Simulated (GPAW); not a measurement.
# TaSi2P4 monolayer in an electric field

Aim: the dipole that a field along the normal induces in TaSi2P4 monolayer.

Program: GPAW 26.7.0. Level of theory: GPAW, PAW setups; layer in a repeated cell with vacuum, relaxation of atoms and in-plane cell, in the first sound run; inputs show where later runs differ. Results are calculated unless marked as measured.

## 1. Set-up

The cell holds 7 atoms: 4 P, 2 Si and 1 Ta. Cell: a = 3.480 Å, b = 3.480 Å, c = 24.746 Å, α = 90.0°, β = 90.0°, γ = 120.0°. Vacuum lies along c.

## 2. Relaxing the atoms

The atoms are relaxed first, since the surface dipole, and with it the work function, follows the positions of the outer layers.

run.py

```python
import json
import numpy as np
from ase import Atoms
from ase.filters import FrechetCellFilter
from ase.optimize import BFGS
from gpaw import GPAW, PW

slab = Atoms(
    ['P', 'Si', 'P', 'Ta', 'P', 'Si', 'P'],
    positions=[
        [0.00000, 0.00000, 8.00000],
        [-0.00000, 2.00918, 8.64444],
        [-0.00000, 2.00918, 10.75444],
        [0.00000, 0.00000, 12.37296],
        [-0.00000, 2.00918, 13.99147],
        [-0.00000, 2.00918, 16.10147],
        [0.00000, 0.00000, 16.74591]],
    cell=[[3.48, 0.0, 0.0], [-1.74, 3.01377, 0.0], [0.0, 0.0, 24.7459]],
    pbc=[True, True, True],
    magmoms=[0.0, 0.0, 0.0, 1.0, 0.0, 0.0, 0.0])

slab.calc = GPAW(mode=PW(600), xc='PBE', kpts={'size': (9, 9, 1), 'gamma': True},
                 occupations={'name': 'fermi-dirac', 'width': 0.05}, nbands='200%',
                 convergence={'density': 1e-05}, maxiter=200,
                 symmetry={'tolerance': 1e-3}, txt='slab.txt')
result = {}
# The in-plane cell is free; stress needs a cell that repeats along all three vectors
path = []
opt = BFGS(FrechetCellFilter(slab, mask=[1, 1, 0, 0, 0, 1]), maxstep=0.2)
opt.attach(lambda: path.append((slab.get_potential_energy(), slab.positions.tolist(), slab.get_forces().tolist())))
result['relaxed'] = bool(opt.run(fmax=0.02, steps=45))
result['path'] = path
result['cell'] = slab.cell.tolist()
print('in-plane lattice', slab.cell.cellpar().round(4)[[0, 1, 5]])
energy = slab.get_potential_energy()
fermi = slab.calc.get_fermi_level()
v = slab.calc.get_electrostatic_potential().mean((0, 1)) - fermi
n = slab.calc.get_pseudo_density().mean((0, 1))
L = slab.cell[2, 2]
z = np.arange(len(v)) * L / len(v)
low, high = slab.positions[:, 2].min(), slab.positions[:, 2].max()
below, above = np.interp([low - 5.8, high + 5.8], z, v)
slopes = [np.interp(x, z, np.gradient(v, z)) for x in (low - 5.8, high + 5.8)]
eps = np.array([[slab.calc.get_eigenvalues(k, s) for k in range(len(slab.calc.get_ibz_k_points()))]
                for s in range(slab.calc.get_number_of_spins())]) - fermi
top, bottom = eps[eps < 0].max(), eps[eps > 0].min()
dipole = slab.get_dipole_moment()[2]
print(f'energy {energy:.4f} eV, Fermi level {fermi:.4f} eV, dipole {dipole:.5f} e A')
print(f'potential 5.8 A off the faces, from the Fermi level: lower {below:.4f} eV, upper {above:.4f} eV')
print(f'slope of the potential there: lower {slopes[0]:.5f}, upper {slopes[1]:.5f} eV/A')
print(f'nearest levels on the mesh: {top:.4f} and {bottom:.4f} eV')
print('magnetic moment', round(slab.get_magnetic_moment(), 3))
result.update(energy=energy, fermi=fermi, dipole=dipole, below=below, above=above, slopes=slopes, edges=[top, bottom],
              z=z.tolist(), v=v.tolist(), n=n.tolist(), positions=slab.positions.tolist(),
              forces=slab.get_forces(apply_constraint=False).tolist(), moments=slab.get_magnetic_moments().tolist())
json.dump(result, open('result.json', 'w'))
```

Started as:

```bash
OMP_NUM_THREADS=1 OPENBLAS_NUM_THREADS=1 python run.py
```

Output:

```text
Step          Energy          fmax
BFGS:    0      -42.195886        3.775826
BFGS:    1      -42.975549        3.118144
BFGS:    2      -44.158571        0.702711
BFGS:    3      -44.179274        0.379488
BFGS:    4      -44.209669        0.361490
BFGS:    5      -44.238162        0.379344
BFGS:    6      -44.257492        0.349459
BFGS:    7      -44.266710        0.191455
BFGS:    8      -44.269993        0.144658
BFGS:    9      -44.271197        0.117162
BFGS:   10      -44.272501        0.120464
BFGS:   11      -44.274723        0.148709
BFGS:   12      -44.277121        0.123385
BFGS:   13      -44.278432        0.059966
BFGS:   14      -44.278676        0.010977
in-plane lattice [  3.5371   3.5371 120.    ]
energy -44.2675 eV, Fermi level 0.5066 eV, dipole 0.00021 e A
potential 5.8 A off the faces, from the Fermi level: lower 5.3803 eV, upper 5.3798 eV
slope of the potential there: lower 0.00020, upper 0.00011 eV/A
nearest levels on the mesh: -0.0507 and 0.0429 eV
magnetic moment -0.0
```

Run time: 36 min. Hardware: 1 thread of Arm Neoverse V2, shared host; peak memory 0.88 GiB.

This step gave:

```
dipole along the normal                    : 2.06e-4 e·Å
levels nearest the Fermi level on the mesh : -0.05067, 0.04290 eV from the Fermi level
sum of the site moments                    : 0 μB
```

The electrostatic potential energy of an electron (without an applied field's), less the Fermi level, planar mean oscillates, so the rows of the table below give means over windows of 1.68 Å about each position, cut where the curve ends. Its maxima inside the range that stand out by 2 % of the span (Å: eV): 8.2: -11.0, 9.8: 1.96, 11.5: -6.02, 13.3: -6.02, 14.9: 1.95, 16.5: -11.0. Its minima: 7.7: -14.2, 8.6: -12.4, 11.0: -11.9, 12.4: -18.0, 13.8: -11.9, 16.2: -12.4, 17.1: -14.3.

Table of electrostatic potential energy of an electron (without an applied field's), less the Fermi level, planar mean by z; means over each step:

```tsv
z (Å)	electrostatic potential energy of an electron (without an applied field's), less the Fermi level, planar mean (eV)
0.84	5.38
2.52	5.38
4.20	5.38
5.88	4.74
7.56	-8.56
9.24	-4.16
10.92	-6.88
12.60	-11.8
14.28	-4.64
15.96	-7.69
17.64	-4.51
19.32	5.21
21.00	5.38
22.68	5.38
24.36	5.38
```

The pseudo valence density, planar mean by z:

z (Å), pseudo valence density, planar mean (e/Å³) and a bar:
```
        4       0.00 
        5       0.00 
        6       0.02 #
        7       0.21 #########
        8       0.40 #################
        9       0.19 ########
       10       0.17 #######
       11       0.30 #############
       12       0.72 ##############################
       13       0.49 ####################
       14       0.27 ###########
       15       0.15 ######
       16       0.22 #########
       17       0.34 ##############
       18       0.13 ######
       19       0.01 
       20       0.00 
       21       0.00
```

The relaxation lowered the energy of the cell by 2.09 eV (energies extrapolated to zero smearing; the optimiser's log prints free energies). The largest force left on a free atom is 0.011 eV/Å.

## 3. Plane waves, PBE

With the geometry fixed, the planar mean of the potential gives the vacuum level on each side.

This step: GPAW, PAW setups; slab in vacuum (GPAW 26.7.0).

The cell differs from the one that the last finished run ended in (c 24.746 → 25.494 Å).

run.py: that of step 2 with these lines changed.

```diff
@@ -3,4 +3,2 @@
 from ase import Atoms
-from ase.filters import FrechetCellFilter
-from ase.optimize import BFGS
 from gpaw import GPAW, PW
@@ -11,25 +9,18 @@
         [0.00000, 0.00000, 8.00000],
-        [-0.00000, 2.00918, 8.64444],
-        [-0.00000, 2.00918, 10.75444],
-        [0.00000, 0.00000, 12.37296],
-        [-0.00000, 2.00918, 13.99147],
-        [-0.00000, 2.00918, 16.10147],
-        [0.00000, 0.00000, 16.74591]],
-    cell=[[3.48, 0.0, 0.0], [-1.74, 3.01377, 0.0], [0.0, 0.0, 24.7459]],
-    pbc=[True, True, True],
+        [-0.00000, 2.04215, 9.00595],
+        [-0.00000, 2.04215, 11.27335],
+        [0.00000, -0.00000, 12.74675],
+        [-0.00000, 2.04215, 14.22014],
+        [-0.00000, 2.04215, 16.48754],
+        [0.00000, -0.00000, 17.49349]],
+    cell=[[3.53711, -0.0, 0.0], [-1.76856, 3.06323, 0.0], [0.0, 0.0, 25.4935]],
+    pbc=[True, True, False],
     magmoms=[0.0, 0.0, 0.0, 1.0, 0.0, 0.0, 0.0])
 
-slab.calc = GPAW(mode=PW(600), xc='PBE', kpts={'size': (9, 9, 1), 'gamma': True},
+slab.calc = GPAW(mode=PW(400), xc='PBE', kpts={'size': (9, 9, 1), 'gamma': True},
                  occupations={'name': 'fermi-dirac', 'width': 0.05}, nbands='200%',
                  convergence={'density': 1e-05}, maxiter=200,
+                 poissonsolver={'dipolelayer': 'xy'},
                  symmetry={'tolerance': 1e-3}, txt='slab.txt')
 result = {}
-# The in-plane cell is free; stress needs a cell that repeats along all three vectors
-path = []
-opt = BFGS(FrechetCellFilter(slab, mask=[1, 1, 0, 0, 0, 1]), maxstep=0.2)
-opt.attach(lambda: path.append((slab.get_potential_energy(), slab.positions.tolist(), slab.get_forces().tolist())))
-result['relaxed'] = bool(opt.run(fmax=0.02, steps=45))
-result['path'] = path
-result['cell'] = slab.cell.tolist()
-print('in-plane lattice', slab.cell.cellpar().round(4)[[0, 1, 5]])
 energy = slab.get_potential_energy()
```

Output:

```text
energy -44.2523 eV, Fermi level 0.3340 eV, dipole -0.00018 e A
potential 5.8 A off the faces, from the Fermi level: lower 5.3790 eV, upper 5.3815 eV
slope of the potential there: lower 0.00005, upper -0.00005 eV/A
nearest levels on the mesh: -0.0507 and 0.0429 eV
magnetic moment 0.0
```

Run time: 2.4 min. Hardware: 1 thread; peak memory 0.33 GiB.

This step gave:

```
dipole along the normal                    : -1.76e-4 e·Å
levels nearest the Fermi level on the mesh : -0.05069, 0.04291 eV from the Fermi level
upper work function                        : 5.381 eV
lower work function                        : 5.379 eV
```

Electrostatic potential energy of an electron (without an applied field's), less the Fermi level, planar mean against z:

```tsv
z (Å)	electrostatic potential energy of an electron (without an applied field's), less the Fermi level, planar mean (eV)
0.0	5.38
0.5	5.38
1.0	5.38
1.5	5.38
2.0	5.38
2.5	5.38
3.0	5.38
3.5	5.38
4.0	5.38
4.5	5.38
5.0	5.37
5.5	5.35
6.0	5.25
6.5	4.81
7.0	2.98
7.5	-3.76
8.0	-14.0
8.5	-11.0
9.0	-12.2
9.5	-4.53
10.0	1.42
10.5	0.602
11.0	-8.11
11.5	-10.1
12.0	-6.38
12.5	-15.3
13.0	-15.2
13.5	-6.35
14.0	-10.2
14.5	-7.97
15.0	0.655
15.5	1.39
16.0	-4.65
16.5	-12.2
17.0	-11.0
17.5	-13.9
18.0	-3.62
18.5	3.02
19.0	4.83
19.5	5.25
20.0	5.35
20.5	5.38
21.0	5.38
21.5	5.38
22.0	5.38
22.5	5.38
23.0	5.38
23.5	5.38
24.0	5.38
24.5	5.38
25.0	5.38
```

Table of pseudo valence density, planar mean by z:

```tsv
z (Å)	pseudo valence density, planar mean (e/Å³)
4	1.8e-5
5	3.4e-4
6	0.00642
7	0.102
8	0.307
9	0.255
10	0.145
11	0.263
12	0.441
13	0.880
14	0.339
15	0.191
16	0.180
17	0.412
18	0.243
19	0.0271
20	0.00143
21	7.6e-5
```

The potential is flat to 5.3e-5 eV/Å where it is read, so the vacuum is wide enough.

## 4. In a field

A uniform field along the normal polarises the slab; the atoms stay fixed, so this is the electronic response alone.

run.py: that of step 3 with these lines changed.

```diff
@@ -4,2 +4,3 @@
 from gpaw import GPAW, PW
+from gpaw.external import ConstantElectricField
 
@@ -23,2 +24,3 @@
                  poissonsolver={'dipolelayer': 'xy'},
+                 external=ConstantElectricField(-0.2, [0, 0, 1]),
                  symmetry={'tolerance': 1e-3}, txt='slab.txt')
```

Output:

```text
energy -44.2660 eV, Fermi level 0.3328 eV, dipole -0.13725 e A
potential 5.8 A off the faces, from the Fermi level: lower 4.2366 eV, upper 6.5289 eV
slope of the potential there: lower 0.00008, upper -0.00003 eV/A
nearest levels on the mesh: -0.0508 and 0.0430 eV
magnetic moment -0.0
```

Elapsed: 9.3 min, on 1 thread; peak memory 0.59 GiB.

Numbers from this step:

- dipole along the normal: -0.1372 e·Å
- levels nearest the Fermi level on the mesh: -0.05080, 0.04304 eV from the Fermi level
- potential below the slab, the applied field's own ramp left out: 4.237 eV from the Fermi level
- potential above the slab, the applied field's own ramp left out: 6.529 eV from the Fermi level

The electrostatic potential energy of an electron (without an applied field's), less the Fermi level, planar mean oscillates, so the rows of the table below give means over windows of 1.7 Å about each position, cut where the curve ends. Its maxima inside the range that stand out by 2 % of the span (Å: eV): 8.6: -11.8, 10.2: 1.46, 11.9: -6.15, 13.6: -5.82, 15.3: 2.45, 17.0: -10.2, 22.4: 6.53. Its minima: 8.1: -15.1, 8.9: -13.1, 11.3: -12.3, 12.7: -18.0, 14.2: -11.7, 16.6: -11.7, 17.4: -13.4.

Table of electrostatic potential energy of an electron (without an applied field's), less the Fermi level, planar mean by z; means over each step:

z (Å), electrostatic potential energy of an electron (without an applied field's), less the Fermi level, planar mean (eV) and a bar from the least value:
```
     0.85        4.4 ##########################
     2.55        4.2 ##########################
     4.25        4.2 ##########################
     5.95        4.0 ##########################
     7.65       -7.0 ########
     9.35       -6.8 ########
    11.05       -6.0 #########
    12.75      -11.8 
    14.45       -5.3 ###########
    16.15       -5.6 ##########
    17.85       -5.1 ###########
    19.55        6.2 ##############################
    21.25        6.5 ##############################
    22.95        6.5 ##############################
    24.65        6.5 ##############################
```

The dipole is now -0.137 e Å, against -1.8e-4 in the run without a field.

## 5. Field on

run.py: that of step 4 with these lines changed.

```diff
@@ -24,3 +24,3 @@
                  poissonsolver={'dipolelayer': 'xy'},
-                 external=ConstantElectricField(-0.2, [0, 0, 1]),
+                 external=ConstantElectricField(-0.1, [0, 0, 1]),
                  symmetry={'tolerance': 1e-3}, txt='slab.txt')
```

Output:

```text
energy -44.2557 eV, Fermi level 0.3337 eV, dipole -0.06865 e A
potential 5.8 A off the faces, from the Fermi level: lower 4.8076 eV, upper 5.9541 eV
slope of the potential there: lower 0.00006, upper -0.00004 eV/A
nearest levels on the mesh: -0.0507 and 0.0429 eV
magnetic moment -0.0
```

Run time: 9.5 min. Hardware: 1 thread; peak memory 0.59 GiB.

This step gave:

```yaml
dipole_along_the_normal: -0.06865 e·Å
levels_nearest_the_fermi_level_on_the_mesh: -0.05072, 0.04294 eV from the Fermi level
potential_below_the_slab_the_applied_field_s_own_ramp_left_out: 4.808 eV from the Fermi level
potential_above_the_slab_the_applied_field_s_own_ramp_left_out: 5.954 eV from the Fermi level
```

The electrostatic potential energy of an electron (without an applied field's), less the Fermi level, planar mean oscillates, so the rows of the table below give means over windows of 1.7 Å about each position, cut where the curve ends. Its maxima inside the range that stand out by 2 % of the span (Å: eV): 8.6: -11.4, 10.2: 1.71, 11.9: -6.07, 13.6: -5.91, 15.3: 2.20, 17.0: -10.6. Its minima: 8.1: -14.7, 8.9: -12.8, 11.3: -12.1, 12.7: -18.0, 14.2: -11.8, 16.6: -12.0, 17.4: -13.8.

Table of electrostatic potential energy of an electron (without an applied field's), less the Fermi level, planar mean by z; means over each step:

z (Å), electrostatic potential energy of an electron (without an applied field's), less the Fermi level, planar mean (eV) and a bar from the least value:
```
     0.85        4.9 ############################
     2.55        4.8 ############################
     4.25        4.8 ############################
     5.95        4.5 ############################
     7.65       -6.6 #########
     9.35       -6.5 #########
    11.05       -5.8 ##########
    12.75      -11.8 
    14.45       -5.4 ###########
    16.15       -5.9 ##########
    17.85       -5.5 ###########
    19.55        5.7 ##############################
    21.25        6.0 ##############################
    22.95        6.0 ##############################
    24.65        5.9 ##############################
```

The dipole is now -0.0686 e Å, against -1.8e-4 in the run without a field.

## 6. In a field

run.py: that of step 5 with these lines changed.

```diff
@@ -24,3 +24,3 @@
                  poissonsolver={'dipolelayer': 'xy'},
-                 external=ConstantElectricField(-0.1, [0, 0, 1]),
+                 external=ConstantElectricField(-0.05, [0, 0, 1]),
                  symmetry={'tolerance': 1e-3}, txt='slab.txt')
```

Output:

```text
energy -44.2532 eV, Fermi level 0.3339 eV, dipole -0.03432 e A
potential 5.8 A off the faces, from the Fermi level: lower 5.0939 eV, upper 5.6670 eV
slope of the potential there: lower 0.00006, upper -0.00005 eV/A
nearest levels on the mesh: -0.0507 and 0.0429 eV
magnetic moment -0.0
```

Run time: 9.6 min. Hardware: 1 thread; peak memory 0.6 GiB.

The electrostatic potential energy of an electron (without an applied field's), less the Fermi level, planar mean oscillates, so the rows of the table below give means over windows of 1.7 Å about each position, cut where the curve ends. Its maxima inside the range that stand out by 2 % of the span (Å: eV): 8.6: -11.2, 10.2: 1.83, 11.9: -6.03, 13.6: -5.95, 15.3: 2.08, 17.0: -10.8. Its minima: 8.1: -14.5, 8.9: -12.6, 11.3: -12.0, 12.7: -18.0, 14.2: -11.9, 16.6: -12.2, 17.4: -14.0.

Electrostatic potential energy of an electron (without an applied field's), less the Fermi level, planar mean against z; means over each step:

```tsv
z (Å)	electrostatic potential energy of an electron (without an applied field's), less the Fermi level, planar mean (eV)
0.85	5.13
2.55	5.09
4.25	5.09
5.95	4.83
7.65	-6.32
9.35	-6.32
11.05	-5.72
12.75	-11.8
14.45	-5.53
16.15	-6.05
17.85	-5.78
19.55	5.40
21.25	5.67
22.95	5.67
24.65	5.65
```

## 7. Field on

run.py: that of step 6 with these lines changed.

```diff
@@ -24,3 +24,3 @@
                  poissonsolver={'dipolelayer': 'xy'},
-                 external=ConstantElectricField(-0.05, [0, 0, 1]),
+                 external=ConstantElectricField(0.05, [0, 0, 1]),
                  symmetry={'tolerance': 1e-3}, txt='slab.txt')
```

Output:

```text
energy -44.2532 eV, Fermi level 0.3339 eV, dipole 0.03432 e A
potential 5.8 A off the faces, from the Fermi level: lower 5.6670 eV, upper 5.0939 eV
slope of the potential there: lower 0.00005, upper -0.00006 eV/A
nearest levels on the mesh: -0.0507 and 0.0429 eV
magnetic moment -0.0
```

Wall time 9.6 min (1 thread); peak memory 0.6 GiB.

The electrostatic potential energy of an electron (without an applied field's), less the Fermi level, planar mean oscillates, so the rows of the table below give means over windows of 1.7 Å about each position, cut where the curve ends. Its maxima inside the range that stand out by 2 % of the span (Å: eV): 8.5: -10.8, 10.2: 2.08, 11.9: -5.95, 13.6: -6.03, 15.3: 1.83, 16.9: -11.2. Its minima: 8.1: -14.0, 8.9: -12.2, 11.3: -11.9, 12.7: -18.0, 14.2: -12.0, 16.6: -12.6, 17.4: -14.5.

The electrostatic potential energy of an electron (without an applied field's), less the Fermi level, planar mean by z; means over each step:

z (Å), electrostatic potential energy of an electron (without an applied field's), less the Fermi level, planar mean (eV) and a bar from the least value:
```
     0.85        5.6 ##############################
     2.55        5.7 ##############################
     4.25        5.7 ##############################
     5.95        5.4 ##############################
     7.65       -5.8 ##########
     9.35       -6.0 ##########
    11.05       -5.6 ###########
    12.75      -11.8 
    14.45       -5.7 ##########
    16.15       -6.4 #########
    17.85       -6.3 #########
    19.55        4.8 #############################
    21.25        5.1 #############################
    22.95        5.1 #############################
    24.65        5.1 #############################
```

## 8. Field on

run.py: that of step 7 with these lines changed.

```diff
@@ -24,3 +24,3 @@
                  poissonsolver={'dipolelayer': 'xy'},
-                 external=ConstantElectricField(0.05, [0, 0, 1]),
+                 external=ConstantElectricField(0.1, [0, 0, 1]),
                  symmetry={'tolerance': 1e-3}, txt='slab.txt')
```

Output:

```text
energy -44.2557 eV, Fermi level 0.3337 eV, dipole 0.06861 e A
potential 5.8 A off the faces, from the Fermi level: lower 5.9539 eV, upper 4.8079 eV
slope of the potential there: lower 0.00004, upper -0.00006 eV/A
nearest levels on the mesh: -0.0507 and 0.0429 eV
magnetic moment -0.0
```

The job ended after 9.2 min (1 thread; peak memory 0.6 GiB).

The dipole is now 0.0686 e Å, against -1.8e-4 in the run without a field.

(Part 1 of 2 ends here.)

[Logs are printed without paths, hosts, clocks, repeated set-up lines and the standing remarks that a program may print on its own settings, such as how far it seeks lower states.]

[Hosts, paths, dates, database ids (printed as entryN), source tags and the programs' standing remarks are cut or masked in the printed files.]
